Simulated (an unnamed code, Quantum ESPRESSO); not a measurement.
# Work function of Na(100), 5 layers, one monolayer of Ti on hollow sites, part 4 of 7

How much energy does it take to lift an electron out of Na(100), 5 layers, one monolayer of Ti on hollow sites, and how far do the settings matter?

Quantum ESPRESSO 7.5; plane-wave DFT, PBE, GBRV ultrasoft pseudopotentials; geometry and cross-check by the unnamed code with PAW datasets.

So far. Step 7 (Projections on atomic orbitals): The atomic orbitals miss 1.1 % of the occupied states; for empty states the projections can miss much more. Step 8 (Ground state, with startingpot = atomic): From atomic densities this run did not converge under open boundaries; a start from the density of a periodic run is one way round.

### 9. Self-consistent run

A plain periodic run, loosely converged, makes a sound starting density. Its levels are not used.

File esm.pre.in:

```
&control
  prefix = 'esm.pre'
  outdir = './out'
  pseudo_dir = './pseudo'
  calculation = 'scf'
  tprnfor = .true.
/
&system
  ibrav = 0
  nat = 6
  ntyp = 2
  ecutwfc = 40
  ecutrho = 200
  occupations = 'smearing'
  smearing = 'mv'
  degauss = 0.02
/
&electrons
  conv_thr = 1e-05
  mixing_beta = 0.4
  electron_maxstep = 120
  mixing_mode = 'local-TF'
/
ATOMIC_SPECIES
  Na  22.9898  na_pbe_v1.5.uspp.F.UPF
  Ti  47.8670  ti_pbe_v1.4.uspp.F.UPF
CELL_PARAMETERS angstrom
  4.23000000000000 0.00000000000000 0.00000000000000
  0.00000000000000 4.23000000000000 0.00000000000000
  0.00000000000000 0.00000000000000 27.46000000000000
ATOMIC_POSITIONS crystal
  Na  0.000000000000 0.000000000000 -0.178321169726
  Na  0.500000000000 0.500000000000 -0.101300048126
  Na  0.000000000000 0.000000000000 -0.024278926526
  Na  0.500000000000 0.500000000000 0.055143363266
  Na  0.000000000000 0.000000000000 0.125460640738
  Ti  0.500000000000 0.500000000000 0.178321169726
K_POINTS automatic
  6 6 1 0 0 0
```

Command:

```bash
OMP_NUM_THREADS=1 mpirun -n 4 pw.x -nk 2 -in esm.pre.in > esm.pre.out
```

Output:

```text
[banner, memory and clock lines left out]
Program PWSCF v.7.5 starts
[citation notice left out]

[...]
Message from routine setup:
[...]
bravais-lattice index     =            0
     lattice parameter (alat)  =       7.9935  a.u.
     unit-cell volume          =    3315.7202 (a.u.)^3
     number of atoms/cell      =            6
     number of atomic types    =            2
     number of electrons       =        57.00
     number of Kohn-Sham states=           35
     kinetic-energy cutoff     =      40.0000  Ry
     charge density cutoff     =     200.0000  Ry
     scf convergence threshold =      1.0E-05
     mixing beta               =       0.4000
     number of iterations used =            8  local-TF  mixing
     Exchange-correlation=  SLA  PW   PBX  PBC
                           (   1   4   3   4   0   0   0)

[...]
PseudoPot. # 1 for Na read from file:
     ./pseudo/na_pbe_v1.5.uspp.F.UPF
     Pseudo is Ultrasoft, Zval =  9.0
     Generated by new atomic code, or converted to UPF format
     Using radial grid of  819 points,  5 beta functions with:
                l(1) =   0
                l(2) =   0
                l(3) =   1
                l(4) =   1
                l(5) =   2
     Q(r) pseudized with  8 coefficients,  rinner =    1.250   1.250   1.250
                                                       1.250   1.250

     PseudoPot. # 2 for Ti read from file:
     ./pseudo/ti_pbe_v1.4.uspp.F.UPF
     Pseudo is Ultrasoft + core correction, Zval = 12.0
     Generated by new atomic code, or converted to UPF format
     Using radial grid of  851 points,  6 beta functions with:
                l(1) =   0
                l(2) =   0
                l(3) =   1
                l(4) =   1
                l(5) =   2
                l(6) =   2
     Q(r) pseudized with  6 coefficients,  rinner =    1.000   1.000   1.000
                                                       1.000   1.000

     atomic species   valence    mass     pseudopotential
     Na                9.00    22.98980     Na( 1.00)
     Ti               12.00    47.86700     Ti( 1.00)

      8 Sym. Ops. (no inversion) found

[...]
number of k points=    10  Marzari-Vanderbilt smearing, width (Ry)=  0.0200
[...]
Dense  grid:   158133 G-vectors     FFT dimensions: (  36,  36, 240)

     Smooth grid:   113085 G-vectors     FFT dimensions: (  36,  36, 216)

     Initial potential from superposition of free atoms

     starting charge      55.9685, renormalised to      57.0000

     negative rho (up, down):  5.014E-03 0.000E+00
     Starting wfcs are   35 randomized atomic wfcs

     Self-consistent Calculation

     iteration #  1     ecut=    40.00 Ry     beta= 0.40
     Davidson diagonalization with overlap
     ethr =  1.00E-02,  avg # of iterations =  8.5

     negative rho (up, down):  4.189E-02 0.000E+00

     total energy              =    -594.32155003 Ry
     estimated scf accuracy    <     167.30087516 Ry

     iteration #  2     ecut=    40.00 Ry     beta= 0.40
[...]
negative rho (up, down):  1.518E-01 0.000E+00

[...]
total energy              =    -599.32689966 Ry
     estimated scf accuracy    <      27.59898827 Ry

     iteration #  3     ecut=    40.00 Ry     beta= 0.40
[...]
negative rho (up, down):  4.068E-01 0.000E+00

[...]
total energy              =    -596.34910386 Ry
     estimated scf accuracy    <      23.70536264 Ry

     iteration #  4     ecut=    40.00 Ry     beta= 0.40
[...]
negative rho (up, down):  4.084E-01 0.000E+00

[...]
total energy              =    -596.93383795 Ry
     estimated scf accuracy    <      13.18746861 Ry

     iteration #  5     ecut=    40.00 Ry     beta= 0.40
[...]
negative rho (up, down):  3.317E-01 0.000E+00

[...]
total energy              =    -596.60086378 Ry
     estimated scf accuracy    <      10.68697093 Ry

     iteration #  6     ecut=    40.00 Ry     beta= 0.40
[...]
negative rho (up, down):  2.795E-01 0.000E+00

[...]
total energy              =    -593.54376387 Ry
     estimated scf accuracy    <      16.07363137 Ry

[...]
iteration # 32     ecut=    40.00 Ry     beta= 0.40
[...]
negative rho (up, down):  2.457E-03 0.000E+00

[...]
total energy              =    -595.65949638 Ry
     estimated scf accuracy    <       0.00013167 Ry

     iteration # 33     ecut=    40.00 Ry     beta= 0.40
[...]
negative rho (up, down):  3.347E-03 0.000E+00

[...]
total energy              =    -595.65954626 Ry
     estimated scf accuracy    <       0.00006498 Ry

     iteration # 34     ecut=    40.00 Ry     beta= 0.40
[...]
negative rho (up, down):  3.730E-03 0.000E+00

[...]
total energy              =    -595.65954724 Ry
     estimated scf accuracy    <       0.00006069 Ry

     iteration # 35     ecut=    40.00 Ry     beta= 0.40
[...]
negative rho (up, down):  3.365E-03 0.000E+00

[...]
End of self-consistent calculation

          k = 0.0000 0.0000 0.0000 ( 14013 PWs)   bands (ev):

   -58.3976 -54.0526 -53.7051 -53.6665 -53.4832 -52.7618 -34.7284 -34.6160
   -34.6160 -25.9793 -25.9642 -25.9642 -25.6322 -25.6230 -25.6230 -25.5876
   -25.5845 -25.5845 -25.4096 -25.4096 -25.3948 -24.7027 -24.6835 -24.6835
    -3.9079  -3.3962  -2.4724  -1.3515  -0.8317  -0.5297  -0.2201  -0.2201
    -0.0842   0.0134   1.0998

          k = 0.0000 0.1667 0.0000 ( 14118 PWs)   bands (ev):

   -58.3975 -54.0526 -53.7050 -53.6665 -53.4831 -52.7617 -34.7283 -34.6173
   -34.6159 -25.9792 -25.9654 -25.9641 -25.6322 -25.6245 -25.6226 -25.5872
   -25.5856 -25.5847 -25.4108 -25.4095 -25.3947 -24.7025 -24.6849 -24.6834
    -3.6663  -3.1559  -2.2375  -1.1648  -0.7903  -0.5259  -0.3239  -0.2114
    -0.0617   0.2380   1.2976

[...]
the Fermi energy is    -0.6336 ev

!    total energy              =    -595.65955126 Ry
     estimated scf accuracy    <       0.00000540 Ry
     smearing contrib. (-TS)   =      -0.00949251 Ry
     internal energy E=F+TS    =    -595.65005875 Ry

     The total energy is F=E-TS. E is the sum of the following terms:
     one-electron contribution =   -2258.08749831 Ry
     hartree contribution      =    1124.90163286 Ry
     xc contribution           =     -89.30804702 Ry
     ewald contribution        =     626.84385372 Ry

     convergence has been achieved in  35 iterations

     negative rho (up, down):  3.365E-03 0.000E+00

     Forces acting on atoms (cartesian axes, Ry/au):

     atom    1 type  1   force =     0.00000000    0.00000000   -0.00065915
     atom    2 type  1   force =     0.00000000    0.00000000    0.00131235
     atom    3 type  1   force =     0.00000000    0.00000000   -0.00076755
     atom    4 type  1   force =     0.00000000    0.00000000    0.00104929
     atom    5 type  1   force =     0.00000000    0.00000000   -0.00028790
     atom    6 type  2   force =     0.00000000    0.00000000   -0.00064704

     Total force =     0.002085     Total SCF correction =     0.006577
     SCF correction compared to forces is large: reduce conv_thr to get better values

[...]
```

Read from the output:

```
free energy  : -8104.3611 eV
Fermi energy : -0.6336 eV
```

### 10. Self-consistent run: open boundaries by the effective screening medium

The run with open boundaries is repeated, now from the density of the periodic run.

The effective screening medium with bc1 puts vacuum on both sides and removes the images along the normal. The slab must sit about z = 0, symmetry is kept, and the .esm1 file holds the planar potential.

esm.in is the input of step 9 with these lines changed:

```diff
@@ -1,3 +1,3 @@
 &control
-  prefix = 'esm.pre'
+  prefix = 'esm'
   outdir = './out'
@@ -16,5 +16,7 @@
   degauss = 0.02
+  assume_isolated = 'esm'
+  esm_bc = 'bc1'
 /
 &electrons
-  conv_thr = 1e-05
+  conv_thr = 1e-07
   mixing_beta = 0.4
@@ -22,2 +24,3 @@
   mixing_mode = 'local-TF'
+  startingpot = 'file'
 /
```

Command:

```bash
cp -r out/esm.pre.save out/esm.save
OMP_NUM_THREADS=1 mpirun -n 4 pw.x -nk 2 -in esm.in > esm.out
```

Output:

```text
[banner, memory and clock lines left out]
Program PWSCF v.7.5 starts
[citation notice left out]

[...]
Message from routine setup:
[...]
bravais-lattice index     =            0
     lattice parameter (alat)  =       7.9935  a.u.
     unit-cell volume          =    3315.7202 (a.u.)^3
     number of atoms/cell      =            6
     number of atomic types    =            2
     number of electrons       =        57.00
     number of Kohn-Sham states=           35
     kinetic-energy cutoff     =      40.0000  Ry
     charge density cutoff     =     200.0000  Ry
     scf convergence threshold =      1.0E-07
     mixing beta               =       0.4000
     number of iterations used =            8  local-TF  mixing
     Exchange-correlation=  SLA  PW   PBX  PBC
                           (   1   4   3   4   0   0   0)

     Effective Screening Medium Method
     Boundary Conditions: Vacuum-Slab-Vacuum
     total charge in unit cell        =   0.0000
     grid points for fit at edges     =        4

[...]
PseudoPot. # 1 for Na read from file:
     ./pseudo/na_pbe_v1.5.uspp.F.UPF
     Pseudo is Ultrasoft, Zval =  9.0
     Generated by new atomic code, or converted to UPF format
     Using radial grid of  819 points,  5 beta functions with:
                l(1) =   0
                l(2) =   0
                l(3) =   1
                l(4) =   1
                l(5) =   2
     Q(r) pseudized with  8 coefficients,  rinner =    1.250   1.250   1.250
                                                       1.250   1.250

     PseudoPot. # 2 for Ti read from file:
     ./pseudo/ti_pbe_v1.4.uspp.F.UPF
     Pseudo is Ultrasoft + core correction, Zval = 12.0
     Generated by new atomic code, or converted to UPF format
     Using radial grid of  851 points,  6 beta functions with:
                l(1) =   0
                l(2) =   0
                l(3) =   1
                l(4) =   1
                l(5) =   2
                l(6) =   2
     Q(r) pseudized with  6 coefficients,  rinner =    1.000   1.000   1.000
                                                       1.000   1.000

     atomic species   valence    mass     pseudopotential
     Na                9.00    22.98980     Na( 1.00)
     Ti               12.00    47.86700     Ti( 1.00)

      8 Sym. Ops. (no inversion) found

[...]
number of k points=    10  Marzari-Vanderbilt smearing, width (Ry)=  0.0200
[...]
Dense  grid:   158133 G-vectors     FFT dimensions: (  36,  36, 240)

     Smooth grid:   113085 G-vectors     FFT dimensions: (  36,  36, 216)

     The initial density is read from file :
     ./out/esm.save/charge-density

     negative rho (up, down):  3.365E-03 0.000E+00
     Starting wfcs are   35 randomized atomic wfcs

     Self-consistent Calculation

     iteration #  1     ecut=    40.00 Ry     beta= 0.40
     Davidson diagonalization with overlap
     c_bands:  1 eigenvalues not converged
     c_bands:  2 eigenvalues not converged
     c_bands:  3 eigenvalues not converged
     c_bands:  4 eigenvalues not converged
     c_bands:  2 eigenvalues not converged
     ethr =  1.00E-05,  avg # of iterations = 41.7

     negative rho (up, down):  3.894E-03 0.000E+00

     total energy              =    -595.64841129 Ry
     estimated scf accuracy    <       0.47239097 Ry

     iteration #  2     ecut=    40.00 Ry     beta= 0.40
[...]
negative rho (up, down):  3.794E-03 0.000E+00

[...]
total energy              =    -595.65701342 Ry
     estimated scf accuracy    <       0.04916624 Ry

     iteration #  3     ecut=    40.00 Ry     beta= 0.40
[...]
negative rho (up, down):  4.019E-03 0.000E+00

[...]
total energy              =    -595.65835531 Ry
     estimated scf accuracy    <       0.01613436 Ry

     iteration #  4     ecut=    40.00 Ry     beta= 0.40
[...]
negative rho (up, down):  3.861E-03 0.000E+00

[...]
total energy              =    -595.65884172 Ry
     estimated scf accuracy    <       0.00110288 Ry

     iteration #  5     ecut=    40.00 Ry     beta= 0.40
[...]
c_bands:  1 eigenvalues not converged
     c_bands:  1 eigenvalues not converged
     c_bands:  1 eigenvalues not converged
     c_bands:  1 eigenvalues not converged
[...]
negative rho (up, down):  3.728E-03 0.000E+00

[...]
total energy              =    -595.65928343 Ry
     estimated scf accuracy    <       0.00125961 Ry

     iteration #  6     ecut=    40.00 Ry     beta= 0.40
[...]
c_bands:  1 eigenvalues not converged
     c_bands:  1 eigenvalues not converged
[...]
negative rho (up, down):  3.320E-03 0.000E+00

[...]
total energy              =    -595.65932465 Ry
     estimated scf accuracy    <       0.00183983 Ry

[...]
iteration # 12     ecut=    40.00 Ry     beta= 0.40
[...]
negative rho (up, down):  3.380E-03 0.000E+00

[...]
total energy              =    -595.65943905 Ry
     estimated scf accuracy    <       0.00000268 Ry

     iteration # 13     ecut=    40.00 Ry     beta= 0.40
[...]
negative rho (up, down):  3.387E-03 0.000E+00

[...]
total energy              =    -595.65944121 Ry
     estimated scf accuracy    <       0.00000018 Ry

     iteration # 14     ecut=    40.00 Ry     beta= 0.40
[...]
c_bands:  2 eigenvalues not converged
[...]
negative rho (up, down):  3.389E-03 0.000E+00

[...]
total energy              =    -595.65943772 Ry
     estimated scf accuracy    <       0.00000026 Ry

     iteration # 15     ecut=    40.00 Ry     beta= 0.40
[...]
negative rho (up, down):  3.379E-03 0.000E+00

[...]
End of self-consistent calculation

          k = 0.0000 0.0000 0.0000 ( 14013 PWs)   bands (ev):

   -60.7601 -56.4124 -56.0709 -56.0259 -55.8386 -55.1147 -37.0909 -36.9783
   -36.9783 -28.3393 -28.3237 -28.3237 -27.9977 -27.9886 -27.9886 -27.9470
   -27.9440 -27.9440 -27.7653 -27.7653 -27.7504 -27.0557 -27.0367 -27.0367
    -6.2669  -5.7557  -4.8333  -3.7150  -3.1924  -2.8891  -2.5811  -2.5810
    -2.4454  -2.3480  -1.2903

          k = 0.0000 0.1667 0.0000 ( 14118 PWs)   bands (ev):

   -60.7600 -56.4124 -56.0709 -56.0259 -55.8386 -55.1147 -37.0908 -36.9796
   -36.9783 -28.3393 -28.3249 -28.3236 -27.9978 -27.9900 -27.9883 -27.9466
   -27.9451 -27.9441 -27.7666 -27.7652 -27.7503 -27.0555 -27.0381 -27.0367
    -6.0254  -5.5154  -4.5983  -3.5279  -3.1510  -2.8828  -2.6889  -2.5724
    -2.4227  -2.1237  -1.0857

[...]
the Fermi energy is    -2.9938 ev

!    total energy              =    -595.65943895 Ry
     estimated scf accuracy    <       0.00000003 Ry
     smearing contrib. (-TS)   =      -0.00951888 Ry
     internal energy E=F+TS    =    -595.64992007 Ry

     The total energy is F=E-TS. E is the sum of the following terms:
     one-electron contribution =    4343.55538776 Ry
     hartree contribution      =   -2180.87123889 Ry
     xc contribution           =     -89.30933690 Ry
     ewald contribution        =   -2669.02473203 Ry

     convergence has been achieved in  15 iterations

     negative rho (up, down):  3.379E-03 0.000E+00

     Forces acting on atoms (cartesian axes, Ry/au):

     atom    1 type  1   force =     0.00000000    0.00000000    0.00056174
     atom    2 type  1   force =     0.00000000    0.00000000    0.00085260
     atom    3 type  1   force =     0.00000000    0.00000000   -0.00157990
     atom    4 type  1   force =     0.00000000    0.00000000   -0.00014298
     atom    5 type  1   force =     0.00000000    0.00000000    0.00015110
     atom    6 type  2   force =     0.00000000    0.00000000   -0.00002840

     Total force =     0.001893     Total SCF correction =     0.000424
     SCF correction compared to forces is large: reduce conv_thr to get better values

[...]
```

Read from the output:

| Property | Result |
| --- | --- |
| free energy | -8104.3595 eV |
| Fermi energy | -2.994 eV |
| vacuum line at the lower end of the cell, over the Fermi level | 2.637 eV |
| vacuum line at the upper end of the cell, over the Fermi level | 3.351 eV |

The potential energy, planar mean oscillates, so the rows of the table below give means over windows of 2.12 Å about each position, cut where the curve ends. Its maxima inside the range that stand out by 2 % of the span (Å: eV): -4.9: 17.3, -2.8: 17.5, -0.7: 17.5, 1.5: 17.4, 3.4: 17.9. Its minima: -5.7: 0.883, -4.1: 0.618, -1.5: 0.678, 0.7: 0.645, 2.3: 0.782, 4.9: -7.11.

Electrostatic potential energy of an electron; zero at the Fermi level. Table of potential energy, planar mean by z; means over each step:

```csv
z (Å),"potential energy, planar mean (eV)"
-12.67,2.64
-10.55,2.64
-8.43,2.60
-6.31,2.52
-4.19,7.14
-2.07,7.20
0.05,6.93
2.17,8.39
4.29,2.09
6.41,1.71
8.53,3.33
10.65,3.35
12.77,3.35
```

The vacuum levels are read from the outermost 0.7 Å of the cell on either side.

The run needed 15 iterations to bring the estimated error under 1e-07 Ry; the largest force on any atom, held or free, is 0.04 eV/Å.

The upper level is 3.351 eV against 3.351 eV from the periodic run.

(Part 4 of 7 ends here.)

[Logs are printed without paths, hosts, clocks, repeated set-up lines and the standing remarks that a program may print on its own settings, such as how far it seeks lower states.]

[Hosts, paths, dates, database ids (printed as entryN), source tags and the programs' standing remarks are cut or masked in the printed files.]

[Maps of the electrostatic potential energy from the unnamed code leave out the sawtooth potential of an applied field or a dipole correction, so their vacuum need not be flat; planar profiles and work functions include it.]
